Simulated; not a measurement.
# LiF (001) on Al(100): work function and capacitance, part 3 of 6

How does LiF (001) on Al(100) act as a gate dielectric or work-function layer?

Plane-wave DFT, PBEsol, built-in PAW.

So far, work function, upper face (eV): step 2 (the bare metal) 4.35; step 3 (6 atoms, units 1) 4.31.

## (7) Relaxing in the field, 6 atoms, units 1, field 0.1 V/Å

This step: plane-wave DFT, PBEsol, built-in PAW.

Now the atoms may follow the field. A weak field makes forces of meV/Å to tens of meV/Å, so the force tolerance is set well below the usual one.

input.yaml reads:

```yaml
crystal:
  lattice:
    - [2.84964033, 0.0, 0.0]
    - [0.0, 2.84964033, 0.0]
    - [0.0, 0.0, 26.7136071575]
  atoms:
    - { symbol: Al, position: [0.5, 0.5, 0.3369069533] }
    - { symbol: Al, position: [0.0, 0.0, 0.4130118278] }
    - { symbol: Al, position: [0.5, 0.5, 0.4877848046] }
    - { symbol: Al, position: [0.0, 0.0, 0.563554462] }
    - { symbol: Li, position: [0.0, 0.0, 0.7019538799] }
    - { symbol: F, position: [0.5, 0.5, 0.7021424346] }
kpoints:
  mp_grid: { grid: [12, 12, 1] }
hamiltonian:
  xc: pbesol
scf:
  occupations: { method: fermi_dirac, width: 0.1 }
  convergence: { dr2_threshold: 1.0e-10 }
efield:
  axis: 3
  dipole_correction: true
  ramp_position: 0.97
  ramp_width: 0.06
  amplitude: 0.1
relax:
  f_tol: 0.001
  max_steps: 60
  constraints: [{ sites: [0, 1] }]
output:
  write_potential: true
  write_density: true
  volumetric_format: npy
```

Launch:

```
> dft run input.yaml --threads 4 --pin off --max-ram 6144MiB --backend cpu --events-out ev --progress --plain --runs-dir out
```

Numbers of over 12 decimals in the logs are rounded to 6 here.

The program printed:

```text
[...]
Crystal: 6 atoms, lattice volume = 216.927 Å³
Basis set: ecut = 420 eV, 4269 PW (Γ), exchange–correlation on 40×40×360 points (8 copies of the dense FFT grid, shifted against one another)
Bands: 17, of which v1, the nominal top of the filled ones, is band 11 counted from 1 (10 counted from 0)
Symmetry: 8 space group operations
[...]
k-points: 28 of 144
[...]
SCF iter   1: F=—  HF=-3105.084166 eV  |F-HF|=—  |Δ(HF+E_count)|=         —  Δρ=3.86e-2  dr2=7.13e0  ethr=3.10e-3  p=0.058 e·Å  D=4.86e-2 V/Å  ΔV_dip=-1.30 eV  dr2_dipole=2.15e-1  V_vac-E_F(+/−)=7.07/5.93 eV  ⟨swp⟩=8.4  Hψ=3421  notcnv=0
[...]
SCF iter  15: F=-3103.278162 eV  HF=-3103.278162 eV  |F-HF|=1.20e-10  |Δ(HF+E_count)|=  9.09e-10  Δρ=1.13e-7  dr2=4.03e-11  ethr=1.00e-12  p=0.050 e·Å  D=4.21e-2 V/Å  ΔV_dip=-1.12 eV  dr2_dipole=4.90e-13  V_vac-E_F(+/−)=5.02/3.70 eV  ⟨swp⟩=7.5  Hψ=2420  notcnv=0
SCF 1 converged in 15 iterations: F = -3103.278162 eV  dr2 = 4.03e-11
[...]
relax step   1: F+E_penalty+E_count = -3103.27816204 eV  Δ(F+E_penalty+E_count) = +0.000e0 eV  max|allowed force component| = 4.577e-2 eV/Å  Δτ_max = 0.0000 Å  (15 SCF iters, accepted)
[...]
SCF iter   7: F=-3103.278418 eV  HF=-3103.278418 eV  |F-HF|=3.23e-11  |Δ(HF+E_count)|=   7.19e-9  Δρ=1.93e-7  dr2=7.68e-11  ethr=1.00e-12  p=0.057 e·Å  D=4.78e-2 V/Å  ΔV_dip=-1.28 eV  dr2_dipole=2.58e-13  V_vac-E_F(+/−)=4.86/3.70 eV  ⟨swp⟩=6.6  Hψ=2836  notcnv=0
SCF 2 converged in 7 iterations: F = -3103.278418 eV  dr2 = 7.68e-11
relax step   2: F+E_penalty+E_count = -3103.27841791 eV  Δ(F+E_penalty+E_count) = -2.559e-4 eV  max|allowed force component| = 1.170e-2 eV/Å  Δτ_max = 0.0137 Å  (7 SCF iters, accepted)
SCF iter   1: F=—  HF=-3103.278479 eV  |F-HF|=—  |Δ(HF+E_count)|=         —  Δρ=2.12e-5  dr2=1.31e-5  ethr=1.44e-6  p=0.057 e·Å  D=4.78e-2 V/Å  ΔV_dip=-1.28 eV  dr2_dipole=1.08e-5  V_vac-E_F(+/−)=4.86/3.70 eV  ⟨swp⟩=2.4  Hψ=1047  notcnv=0  defer=4
[...]
SCF iter   7: F=-3103.278437 eV  HF=-3103.278437 eV  |F-HF|=9.09e-13  |Δ(HF+E_count)|=  5.80e-10  Δρ=5.36e-8  dr2=6.58e-12  ethr=1.00e-12  p=0.056 e·Å  D=4.67e-2 V/Å  ΔV_dip=-1.25 eV  dr2_dipole=2.54e-13  V_vac-E_F(+/−)=4.89/3.70 eV  ⟨swp⟩=7.5  Hψ=2395  notcnv=0
SCF 3 converged in 7 iterations: F = -3103.278437 eV  dr2 = 6.58e-12
relax step   3: F+E_penalty+E_count = -3103.27843652 eV  Δ(F+E_penalty+E_count) = -1.861e-5 eV  max|allowed force component| = 2.770e-4 eV/Å  Δτ_max = 0.0024 Å  (7 SCF iters, accepted)
[...]
relax step   4: F+E_penalty+E_count = -3103.27843691 eV  Δ(F+E_penalty+E_count) = -3.920e-7 eV  max|allowed force component| = 1.775e-4 eV/Å  Δτ_max = 0.0016 Å  (6 SCF iters, accepted)
SCF iter   1: F=—  HF=-3103.278479 eV  |F-HF|=—  |Δ(HF+E_count)|=         —  Δρ=6.85e-5  dr2=2.39e-5  ethr=1.06e-6  p=0.056 e·Å  D=4.67e-2 V/Å  ΔV_dip=-1.25 eV  dr2_dipole=6.17e-7  V_vac-E_F(+/−)=4.89/3.70 eV  ⟨swp⟩=2.0  Hψ=1045  notcnv=0  defer=4
[...]
SCF iter   7: F=-3103.278437 eV  HF=-3103.278437 eV  |F-HF|=8.19e-12  |Δ(HF+E_count)|=  4.68e-11  Δρ=1.00e-7  dr2=1.91e-11  ethr=1.00e-12  p=0.056 e·Å  D=4.67e-2 V/Å  ΔV_dip=-1.25 eV  dr2_dipole=1.75e-12  V_vac-E_F(+/−)=4.89/3.70 eV  ⟨swp⟩=6.9  Hψ=2235  notcnv=0
SCF 5 converged in 7 iterations: F = -3103.278437 eV  dr2 = 1.91e-11
relax step   5: F+E_penalty+E_count = -3103.27843714 eV  Δ(F+E_penalty+E_count) = -2.238e-7 eV  max|allowed force component| = 6.898e-5 eV/Å  Δτ_max = 0.0023 Å  (7 SCF iters, accepted)
[...]
SCF converged after 7 iterations
Free energy (F): -3103.278437 eV
[...]
Internal energy: -3103.219129 eV  (E = F + TS)
E sigma→0 (E₀):  -3103.248783 eV
Entropy (-TS):   -0.059308 eV (-9.885 meV/atom)
Fermi energy:    0.060996 eV
Dipole field:    D = 0.046678 V/Å  (p = 0.055959 e·Å, saw-weighted, corrected)
Work function:   not extracted (applied field tilts the vacuum); planar V_es + V_field profile in the machine report
[...]
--- Forces (eV/Å), atoms counted from 1 ---
  atom   1  Al    -0.00000000     0.00000000     0.01761919
  atom   2  Al     0.00000000     0.00000000    -0.01762045
  atom   3  Al     0.00000000     0.00000000    -0.00005933
  atom   4  Al    -0.00000000     0.00000000     0.00006898
  atom   5  Li    -0.00000000     0.00000000     0.00001113
  atom   6  F     -0.00000000     0.00000000    -0.00001761
  max |Σ_I F_I| component: 1.91e-6 eV/Å
--- Band table (eV; the first three rows and the last of 28) ---
  k-point 0: bands = [... 7 lower, -3.1586, -3.1586, -1.8785, 1.5286, 3.4877, 3.9574, 4.3850, 5.3330, ... 2 higher]
  k-point 1: bands = [... 7 lower, -3.2685, -3.1397, -1.7641, 1.6396, 3.6141, 3.7531, 4.0810, 4.4988, ... 2 higher]
  k-point 2: bands = [... 7 lower, -3.5148, -3.0879, -1.4226, 1.3576, 2.0910, 2.7331, 4.0125, 4.4238, ... 2 higher]
  k-point 27: bands = [... 7 lower, -1.1159, -1.1159, -1.0765, -1.0687, 0.3824, 0.3828, 0.8636, 0.8636, ... 2 higher]
--- Relaxed structure (5 steps of the walk, 5 accepted, 0 SCFs on fresh bases) ---
  F+E_penalty+E_count = -3103.27843714 eV   max|allowed force component| = 6.898e-5 eV/Å
  atoms:
    - { symbol: Al, position: [0.5, 0.5, 0.336907] }
    - { symbol: Al, position: [0.0, 0.0, 0.413012] }
    - { symbol: Al, position: [0.5, 0.5, 0.487768] }
    - { symbol: Al, position: [0, 0.0, 0.563565] }
    - { symbol: Li, position: [0, 0.0, 0.701765] }
    - { symbol: F, position: [0.5, 0.5, 0.701511] }
```

The job ended after 9 s (4 threads of Arm Neoverse V2, shared host; peak memory 0.48 GiB; 34 s of CPU time).

Step by step:

| step | energy less that of the first step (eV) | largest force component (eV/Å) |
| --- | --- | --- |
| 1 | 0.0000 | 0.0458 |
| 2 | -0.0003 | 0.0117 |
| 3 | -0.0003 | 0.0003 |
| 4 | -0.0003 | 0.0002 |
| 5 | -0.0003 | 0.0001 |

Forces are held to the 8 operations that the run works with; a distortion that breaks them can't arise in this run.

The atoms that moved most (Å):

| atom | dx | dy | dz | length |
| --- | --- | --- | --- | --- |
| F6 | 0.000 | 0.000 | -0.017 | 0.017 |
| Li5 | 0.000 | 0.000 | -0.005 | 0.005 |

The relaxed structure:

```cif
data_structure
_symmetry_space_group_name_H-M 'P 1'
_symmetry_Int_Tables_number 1
_cell_length_a 2.8496
_cell_length_b 2.8496
_cell_length_c 26.7136
_cell_angle_alpha 90.000
_cell_angle_beta 90.000
_cell_angle_gamma 90.000
_cell_volume 216.93
loop_
_atom_site_label
_atom_site_type_symbol
_atom_site_fract_x
_atom_site_fract_y
_atom_site_fract_z
_atom_site_occupancy
Al1 Al 0.50000 0.50000 0.33691 1
Al2 Al 0.00000 0.00000 0.41301 1
Al3 Al 0.50000 0.50000 0.48777 1
Al4 Al 0.00000 0.00000 0.56357 1
Li5 Li 0.00000 0.00000 0.70177 1
F6 F 0.50000 0.50000 0.70151 1
```

This step gave:

```
energy at zero smearing : -3103.2488 eV
dipole along the normal : 0.05596 e·Å
```

The relaxation took 5 steps and lowered the energy by 2.8e-4 eV; the largest force on the free atoms ends at 6.9e-5 eV/Å.

The dipole is 0.0560 e·Å.

## (8) Field on, atoms free, 6 atoms, units 1, field -0.1 V/Å

The opposite sign, again from the field-free geometry; the difference of the two cancels what relaxes without a field.

Changes to input.yaml since step 7:

```diff
@@ -24,3 +24,3 @@
   ramp_width: 0.06
-  amplitude: 0.1
+  amplitude: -0.1
 relax:
```

The program printed:

```text
[...]
Crystal: 6 atoms, lattice volume = 216.927 Å³
Basis set: ecut = 420 eV, 4269 PW (Γ), exchange–correlation on 40×40×360 points (8 copies of the dense FFT grid, shifted against one another)
Bands: 17, of which v1, the nominal top of the filled ones, is band 11 counted from 1 (10 counted from 0)
Symmetry: 8 space group operations
[...]
k-points: 28 of 144
[...]
SCF iter   1: F=—  HF=-3105.079363 eV  |F-HF|=—  |Δ(HF+E_count)|=         —  Δρ=3.85e-2  dr2=7.19e0  ethr=3.10e-3  p=-0.058 e·Å  D=-4.86e-2 V/Å  ΔV_dip=1.30 eV  dr2_dipole=1.82e-1  V_vac-E_F(+/−)=6.03/7.19 eV  ⟨swp⟩=8.3  Hψ=3425  notcnv=0
[...]
SCF iter  15: F=-3103.277808 eV  HF=-3103.277808 eV  |F-HF|=3.23e-11  |Δ(HF+E_count)|=  1.25e-10  Δρ=4.30e-8  dr2=5.86e-12  ethr=1.00e-12  p=-0.047 e·Å  D=-3.91e-2 V/Å  ΔV_dip=1.04 eV  dr2_dipole=5.68e-14  V_vac-E_F(+/−)=3.54/4.95 eV  ⟨swp⟩=7.0  Hψ=2270  notcnv=0
SCF 1 converged in 15 iterations: F = -3103.277808 eV  dr2 = 5.86e-12
[...]
relax step   1: F+E_penalty+E_count = -3103.27780756 eV  Δ(F+E_penalty+E_count) = +0.000e0 eV  max|allowed force component| = 4.638e-2 eV/Å  Δτ_max = 0.0000 Å  (15 SCF iters, accepted)
[...]
SCF iter   8: F=-3103.278070 eV  HF=-3103.278070 eV  |F-HF|=2.27e-11  |Δ(HF+E_count)|=  1.82e-12  Δρ=2.91e-8  dr2=5.29e-12  ethr=1.00e-12  p=-0.054 e·Å  D=-4.49e-2 V/Å  ΔV_dip=1.20 eV  dr2_dipole=1.11e-12  V_vac-E_F(+/−)=3.69/4.95 eV  ⟨swp⟩=7.7  Hψ=2393  notcnv=0
SCF 2 converged in 8 iterations: F = -3103.278070 eV  dr2 = 5.29e-12
relax step   2: F+E_penalty+E_count = -3103.27807001 eV  Δ(F+E_penalty+E_count) = -2.624e-4 eV  max|allowed force component| = 1.200e-2 eV/Å  Δτ_max = 0.0150 Å  (8 SCF iters, accepted)
SCF iter   1: F=—  HF=-3103.278152 eV  |F-HF|=—  |Δ(HF+E_count)|=         —  Δρ=2.78e-5  dr2=1.34e-5  ethr=2.00e-6  p=-0.054 e·Å  D=-4.49e-2 V/Å  ΔV_dip=1.20 eV  dr2_dipole=1.14e-5  V_vac-E_F(+/−)=3.69/4.95 eV  ⟨swp⟩=2.1  Hψ=1002  notcnv=0  defer=3
[...]
SCF iter   7: F=-3103.278090 eV  HF=-3103.278090 eV  |F-HF|=1.86e-11  |Δ(HF+E_count)|=  3.97e-10  Δρ=5.61e-8  dr2=1.29e-11  ethr=1.00e-12  p=-0.052 e·Å  D=-4.37e-2 V/Å  ΔV_dip=1.17 eV  dr2_dipole=1.25e-12  V_vac-E_F(+/−)=3.66/4.95 eV  ⟨swp⟩=7.1  Hψ=2347  notcnv=0
SCF 3 converged in 7 iterations: F = -3103.278090 eV  dr2 = 1.29e-11
relax step   3: F+E_penalty+E_count = -3103.27808960 eV  Δ(F+E_penalty+E_count) = -1.959e-5 eV  max|allowed force component| = 3.762e-4 eV/Å  Δτ_max = 0.0030 Å  (7 SCF iters, accepted)
[...]
relax step   4: F+E_penalty+E_count = -3103.27809026 eV  Δ(F+E_penalty+E_count) = -6.610e-7 eV  max|allowed force component| = 2.647e-4 eV/Å  Δτ_max = 0.0021 Å  (7 SCF iters, accepted)
SCF iter   1: F=—  HF=-3103.278162 eV  |F-HF|=—  |Δ(HF+E_count)|=         —  Δρ=9.13e-5  dr2=4.31e-5  ethr=1.90e-6  p=-0.052 e·Å  D=-4.37e-2 V/Å  ΔV_dip=1.17 eV  dr2_dipole=1.15e-6  V_vac-E_F(+/−)=3.66/4.95 eV  ⟨swp⟩=2.1  Hψ=1084  notcnv=0  defer=3
[...]
SCF iter   7: F=-3103.278091 eV  HF=-3103.278091 eV  |F-HF|=3.64e-12  |Δ(HF+E_count)|=  3.59e-11  Δρ=1.15e-7  dr2=3.05e-11  ethr=1.00e-12  p=-0.052 e·Å  D=-4.38e-2 V/Å  ΔV_dip=1.17 eV  dr2_dipole=2.64e-12  V_vac-E_F(+/−)=3.66/4.95 eV  ⟨swp⟩=7.1  Hψ=2316  notcnv=0
SCF 5 converged in 7 iterations: F = -3103.278091 eV  dr2 = 3.05e-11
relax step   5: F+E_penalty+E_count = -3103.27809064 eV  Δ(F+E_penalty+E_count) = -3.814e-7 eV  max|allowed force component| = 8.274e-5 eV/Å  Δτ_max = 0.0030 Å  (7 SCF iters, accepted)
[...]
SCF converged after 7 iterations
Free energy (F): -3103.278091 eV
[...]
Internal energy: -3103.218853 eV  (E = F + TS)
E sigma→0 (E₀):  -3103.248472 eV
Entropy (-TS):   -0.059237 eV (-9.873 meV/atom)
Fermi energy:    0.073897 eV
Dipole field:    D = -0.043769 V/Å  (p = -0.052471 e·Å, saw-weighted, corrected)
Work function:   not extracted (applied field tilts the vacuum); planar V_es + V_field profile in the machine report
[...]
--- Forces (eV/Å), atoms counted from 1 ---
  atom   1  Al    -0.00000000     0.00000000     0.01412728
  atom   2  Al    -0.00000000     0.00000000    -0.01412249
  atom   3  Al    -0.00000000     0.00000000     0.00006971
  atom   4  Al    -0.00000000     0.00000000    -0.00008274
  atom   5  Li    -0.00000000     0.00000000    -0.00003433
  atom   6  F     -0.00000000     0.00000000     0.00004235
  max |Σ_I F_I| component: 2.19e-7 eV/Å
--- Band table (eV; the first three rows and the last of 28) ---
  k-point 0: bands = [... 7 lower, -3.2835, -3.2835, -1.8695, 1.5500, 3.3879, 3.9149, 4.5286, 5.2595, ... 2 higher]
  k-point 1: bands = [... 7 lower, -3.3932, -3.2647, -1.7547, 1.6610, 3.5166, 3.7673, 4.0248, 4.6576, ... 2 higher]
  k-point 2: bands = [... 7 lower, -3.5704, -3.2129, -1.4122, 1.3704, 2.1122, 2.7451, 3.9050, 4.3803, ... 2 higher]
  k-point 27: bands = [... 7 lower, -1.1042, -1.1042, -1.0647, -1.0559, 0.3936, 0.3956, 0.8769, 0.8769, ... 2 higher]
--- Relaxed structure (5 steps of the walk, 5 accepted, 0 SCFs on fresh bases) ---
  F+E_penalty+E_count = -3103.27809064 eV   max|allowed force component| = 8.274e-5 eV/Å
  atoms:
    - { symbol: Al, position: [0.5, 0.5, 0.336907] }
    - { symbol: Al, position: [0.0, 0.0, 0.413012] }
    - { symbol: Al, position: [0.5, 0.5, 0.487773] }
    - { symbol: Al, position: [0, 0.0, 0.563535] }
    - { symbol: Li, position: [0, 0.0, 0.702254] }
    - { symbol: F, position: [0.5, 0.5, 0.702888] }
```

Run time: 9 s. Hardware: 4 threads; peak memory 0.48 GiB.

Relaxation path:

| step | energy less that of the first step (eV) | largest force component (eV/Å) |
| --- | --- | --- |
| 1 | 0.0000 | 0.0464 |
| 2 | -0.0003 | 0.0120 |
| 3 | -0.0003 | 0.0004 |
| 4 | -0.0003 | 0.0003 |
| 5 | -0.0003 | 0.0001 |

Forces are held to the 8 operations that the run works with; a distortion that breaks them can't arise in this run.

The atoms that moved most (Å):

| atom | dx | dy | dz | length |
| --- | --- | --- | --- | --- |
| F6 | 0.000 | 0.000 | 0.020 | 0.020 |
| Li5 | 0.000 | 0.000 | 0.008 | 0.008 |

Final coordinates:

```xyz
6
Lattice="2.8496 0.0000 0.0000 0.0000 2.8496 0.0000 0.0000 0.0000 26.7136" Properties=species:S:1:pos:R:3
Al    1.4248    1.4248    9.0000
Al    0.0000    0.0000   11.0330
Al    1.4248    1.4248   13.0302
Al    0.0000    0.0000   15.0540
Li    0.0000    0.0000   18.7597
F     1.4248    1.4248   18.7767
```

This step gave:

```yaml
energy_at_zero_smearing: -3103.2485 eV
dipole_along_the_normal: -0.05247 e·Å
```

The relaxation took 5 steps and lowered the energy by 2.8e-4 eV; the largest force on the free atoms ends at 8.3e-5 eV/Å.

The dipole is -0.0525 e·Å.

## (9) Response with the atoms relaxed, 6 atoms, units 1

This step: plane-wave DFT, PBEsol, built-in PAW; a film on a metal in a field, atoms relaxed.

The two relaxed runs give the static response.

Numbers from this step:

- equivalent conductor thickness p/(ε₀AE): 12.08 Å
- distance between the outer atoms: 9.777 Å
- vacuum-equivalent thickness: -0.6262 Å
- film thickness: 3.723 Å

Local field over the applied field, running mean. From the potentials at -0.1 and 0.1 V/Å; running mean over 2.033 and then 2.015 Å. The local field over applied field by z:

| z (Å) | local field over applied field |
| --- | --- |
| 4.5 | 0.992 |
| 5.0 | 0.980 |
| 5.5 | 0.951 |
| 6.0 | 0.891 |
| 6.5 | 0.785 |
| 7.0 | 0.633 |
| 7.5 | 0.451 |
| 8.0 | 0.274 |
| 8.5 | 0.134 |
| 9.0 | 0.0492 |
| 9.5 | 0.0105 |
| 10.0 | -4.4e-4 |
| 10.5 | -0.00126 |
| 11.0 | -4.4e-4 |
| 11.5 | -1.3e-5 |
| 12.0 | 0.00300 |
| 12.5 | 0.00999 |
| 13.0 | 0.0122 |
| 13.5 | 0.00941 |
| 14.0 | -0.00102 |
| 14.5 | -0.00547 |
| 15.0 | 0.0220 |
| 15.5 | 0.0866 |
| 16.0 | 0.142 |
| 16.5 | -0.0724 |
| 17.0 | -0.0306 |
| 17.5 | 0.216 |
| 18.0 | 0.238 |
| 18.5 | 0.765 |
| 19.0 | 0.819 |
| 19.5 | 0.358 |
| 20.0 | 0.442 |
| 20.5 | 0.356 |
| 21.0 | 0.486 |
| 21.5 | 0.884 |
| 22.0 | 0.977 |
| 22.5 | 0.995 |

From the metal's top layer to the film's top atom it is 3.7 Å, gap included. Seen from far outside, the potential is that of a bare conductor whose surface lies 0.63 Å over the top atom: the vacuum-equivalent thickness, -0.63 Å.

[end of part 3 of 6]

[Logs are printed without paths, hosts, clocks, repeated set-up lines and the standing remarks that a program may print on its own settings, such as how far it seeks lower states.]

[Hosts, paths, dates, database ids (printed as entryN), source tags and the programs' standing remarks are cut or masked in the printed files.]

[Maps of the electrostatic potential energy from the program leave out the sawtooth potential of an applied field or a dipole correction, so their vacuum need not be flat; planar profiles and work functions include it.]
